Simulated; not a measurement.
# Simulated STM of Cu(100)-(3x1)-In surface alloy, part 2 of 2

What would an STM show on Cu(100)-(3x1)-In surface alloy at several biases?

Plane-wave DFT, PBE-D3(BJ), built-in PAW (the session's first sound run).

So far, work function, upper face (eV): step 2 (relaxation) 4.29.

## 3. Band densities for the images (continued)

Band density in the ca plane at fractional y = 0.000, with atoms of Cu and In within 0.2 Å of it.

Values in units of 1e-1 Å⁻³, 11 rows by 16 columns, each cell a mean:
```
0.0 0.1 0.1 0.2 1.4 0.2 0.1 0.9 0.6 0.1 0.0 0.0 0.0 0.0 0.0 0.0
0.0 0.1 0.2 0.1 0.1 0.1 0.2 0.2 0.2 0.1 0.0 0.0 0.0 0.0 0.0 0.0
0.0 0.1 0.2 0.2 0.5 0.2 0.2 0.2 0.2 0.2 0.0 0.0 0.0 0.0 0.0 0.0
0.0 0.1 0.1 0.4 4.0 0.2 0.2 0.2 0.3 0.2 0.1 0.0 0.0 0.0 0.0 0.0
0.0 0.1 0.2 0.2 0.5 0.2 0.2 0.2 0.2 0.2 0.0 0.0 0.0 0.0 0.0 0.0
0.0 0.1 0.2 0.1 0.1 0.1 0.2 0.2 0.2 0.1 0.0 0.0 0.0 0.0 0.0 0.0
0.0 0.1 0.1 0.2 1.2 0.2 0.1 0.8 0.5 0.1 0.0 0.0 0.0 0.0 0.0 0.0
0.0 0.1 0.1 0.3 2.7 0.2 0.1 2.4 1.2 0.1 0.0 0.0 0.0 0.0 0.0 0.0
0.0 0.1 0.2 0.1 0.2 0.1 0.1 0.3 0.3 0.1 0.0 0.0 0.0 0.0 0.0 0.0
0.0 0.1 0.2 0.1 0.2 0.1 0.1 0.2 0.3 0.1 0.0 0.0 0.0 0.0 0.0 0.0
0.0 0.1 0.1 0.2 2.6 0.2 0.1 2.3 1.2 0.1 0.0 0.0 0.0 0.0 0.0 0.0
```
Columns run along c (16.0 Å, from fractional 0.27 to 0.97 of the cell), rows up along a (7.7 Å). Atoms in or near the plane, at fractional coordinates: Cu at (0.45, 0.00), Cu at (0.45, 0.33), Cu at (0.45, 0.67), Cu at (0.60, 0.01), Cu at (0.60, 0.33), In at (0.63, 0.67).

By hand: a state at energy E under a flat barrier decays with κ = 0.512 √(barrier in eV) Å⁻¹. For the window at +0.1 V the mean barrier is 4.31 − (+0.05) = 4.26 eV, so κ = 1.06 Å⁻¹ for states at the zone centre; the fit gives 1.16 Å⁻¹. It is larger, as for states with momentum along the surface, which decay faster.

Over the biases and setpoints the corrugation runs from 0.58 to 1.3 Å.

## 4. A changed input

A run with a changed input: it repeats the earlier run that gave the images with kpoints.mp_grid.grid from [8, 24, 1] to [2, 6, 1]; its output block differs too.

Contents of input.yaml:

```yaml
crystal:
  lattice:
    - [7.6579664403, 0.0, 0.0]
    - [0.0, 2.5526554801, 0.0]
    - [0.0, 0.0, 22.875]
  atoms:
    - { symbol: Cu, position: [0.1666666667, 0.5, 0.3715846995] }
    - { symbol: Cu, position: [0.5000000017, 0.5, 0.3715846995] }
    - { symbol: Cu, position: [0.8333333317, 0.5, 0.3715846995] }
    - { symbol: Cu, position: [1.7e-09, 0.0, 0.4504918033] }
    - { symbol: Cu, position: [0.3333333317, 0.0, 0.4504918033] }
    - { symbol: Cu, position: [0.6666666667, 0.0, 0.4504918033] }
    - { symbol: Cu, position: [0.1666666667, 0.5, 0.5269288976] }
    - { symbol: Cu, position: [0.5029337843, 0.5, 0.5286762982] }
    - { symbol: Cu, position: [0.830399549, 0.5, 0.5286762982] }
    - { symbol: Cu, position: [0.0070550462, 0.0, 0.6036433119] }
    - { symbol: Cu, position: [0.3262782872, 0.0, 0.6036433119] }
    - { symbol: In, position: [0.6666666667, 0.0, 0.6311439904] }
kpoints:
  mp_grid: { grid: [2, 6, 1] }
hamiltonian:
  xc: pbe
  dispersion: d3bj
scf:
  occupations: { method: fermi_dirac, width: 0.05 }
  convergence: { dr2_threshold: 1.0e-09 }
  n_extra_bands: 25
efield:
  axis: 3
  dipole_correction: true
  ramp_position: 0.97
  ramp_width: 0.06
output:
  band_densities: [{ e_range: [-0.5, 0] }, { e_range: [0, 0.5] }]
  write_potential: true
  write_density: true
  volumetric_format: npy
```

Command:

```bash
dft run input.yaml --threads 4 --pin off --max-ram 6144MiB --backend cpu --events-out ev --progress --plain --runs-dir out
```

Elapsed: 28 s, on 4 threads of Arm Neoverse V1, shared host; peak memory 1.6 GiB.

| quantity | this run | earlier run | difference |
| --- | --- | --- | --- |
| work function, upper face (eV) | 4.285 | 4.306 | -0.021 |
| work function, lower face (eV) | 4.513 | 4.521 | -0.0084 |
| dipole along the normal (e·Å) | 0.02464 | 0.02329 | 0.0013 |
| decay constant at -0.5 V (Å⁻¹) | 1.222 | 1.147 | 0.075 |
| corrugation at -0.5 V, setpoint from 2.5 Å (Å) | 0.9888 | 0.8616 | 0.13 |
| decay constant at +0.5 V (Å⁻¹) | 1.071 | 1.092 | -0.021 |
| corrugation at +0.5 V, setpoint from 2.5 Å (Å) | 0.6462 | 0.7892 | -0.14 |

What moves beyond 0.01 in its unit (for the dipole 0.5 % and 5e-5 e·Å, for corrugations under 0.1 Å a tenth of their size): corrugation at +0.5 V, setpoint from 2.5 Å (-0.143 Å), corrugation at -0.5 V, setpoint from 2.5 Å (+0.127 Å), dipole along the normal (+0.00135 e·Å), decay constant at -0.5 V (+0.0747 Å⁻¹) and decay constant at +0.5 V (-0.0209 Å⁻¹), among others.

The change shows in the results, which are not taken further.

## 5. Varying the input

Another changed input: it repeats the earlier run that gave the images with efield.dipole_correction from true to false and efield.amplitude to -0.2; its output block differs too.

input.yaml, as its differences from that of step 4:

```diff
@@ -19,3 +19,3 @@
 kpoints:
-  mp_grid: { grid: [2, 6, 1] }
+  mp_grid: { grid: [8, 24, 1] }
 hamiltonian:
@@ -29,5 +29,6 @@
   axis: 3
-  dipole_correction: true
+  dipole_correction: false
   ramp_position: 0.97
   ramp_width: 0.06
+  amplitude: -0.2
 output:
```

Wall time 4.5 min (4 threads); peak memory 4.2 GiB; 18 min of CPU time.

| quantity | this run | earlier run | difference |
| --- | --- | --- | --- |
| dipole along the normal (e·Å) | -0.2722 | 0.02329 | -0.30 |
| decay constant at -0.5 V (Å⁻¹) | 1.016 | 1.147 | -0.13 |
| corrugation at -0.5 V, setpoint from 2.5 Å (Å) | 0.8942 | 0.8616 | 0.033 |
| decay constant at +0.5 V (Å⁻¹) | 0.9734 | 1.092 | -0.12 |
| corrugation at +0.5 V, setpoint from 2.5 Å (Å) | 0.7090 | 0.7892 | -0.080 |

The applied field differs between the two, so the dipoles differ in any case.

With the dipole correction off, the periodic images add a field of their own to the typed one.

Besides the dipole, what moves beyond 0.01 in its unit (for the dipole 0.5 % and 5e-5 e·Å, for corrugations under 0.1 Å a tenth of their size): decay constant at -0.5 V (-0.132 Å⁻¹), decay constant at +0.5 V (-0.119 Å⁻¹), corrugation at +0.5 V, setpoint from 2.5 Å (-0.0802 Å) and corrugation at -0.5 V, setpoint from 2.5 Å (+0.0326 Å).

These numbers are not those of the isolated slab.

## 6. Results

```yaml
work_function: 4.31 eV
filled_states_sample_bias_minus_0p1_v_setpoint_the_mean_density_at_2p5_a: corrugation 0.92 Å, highest over In
filled_states_sample_bias_minus_0p1_v_setpoint_the_mean_density_at_4_a: corrugation 0.73 Å, highest over In
filled_states_sample_bias_minus_0p5_v_setpoint_the_mean_density_at_2p5_a: corrugation 0.86 Å, highest over In
filled_states_sample_bias_minus_0p5_v_setpoint_the_mean_density_at_4_a: corrugation 0.67 Å, highest over In
filled_states_sample_bias_minus_1_v_setpoint_the_mean_density_at_2p5_a: corrugation 0.92 Å, highest over In
filled_states_sample_bias_minus_1_v_setpoint_the_mean_density_at_4_a: corrugation 0.71 Å, highest over In
empty_states_sample_bias_plus_0p1_v_setpoint_the_mean_density_at_2p5_a: corrugation 1.3 Å, highest over In
empty_states_sample_bias_plus_0p1_v_setpoint_the_mean_density_at_4_a: corrugation 1.2 Å, highest over In
empty_states_sample_bias_plus_0p5_v_setpoint_the_mean_density_at_2p5_a: corrugation 0.79 Å, highest over In
empty_states_sample_bias_plus_0p5_v_setpoint_the_mean_density_at_4_a: corrugation 0.61 Å, highest over In
empty_states_sample_bias_plus_1_v_setpoint_the_mean_density_at_2p5_a: corrugation 0.78 Å, highest over In
empty_states_sample_bias_plus_1_v_setpoint_the_mean_density_at_4_a: corrugation 0.58 Å, highest over In
```

The bright spots lie over In in the filled states and over In in the empty states, with corrugations from 0.58 to 1.3 Å. Between 3 and 5 Å the density falls as exp(−2κz) with κ from 1.09 to 1.16 Å⁻¹, so the current drops by a factor of 8.9 to 10 per ångström. Windows of 0.1 eV or less hold few states of the mesh, so their images are sensitive to sampling. The Tersoff-Hamann model takes an s-wave tip and leaves out forces between tip and sample. Images nearer than 3 Å are at the edge of what it can describe. The in-plane cell was held at the value typed in, not relaxed. Spin-orbit coupling is left out, which matters for the bands of elements this heavy.

[Logs are printed without paths, hosts, clocks, repeated set-up lines and the standing remarks that a program may print on its own settings, such as how far it seeks lower states.]

[Hosts, paths, dates, database ids (printed as entryN), source tags and the programs' standing remarks are cut or masked in the printed files.]
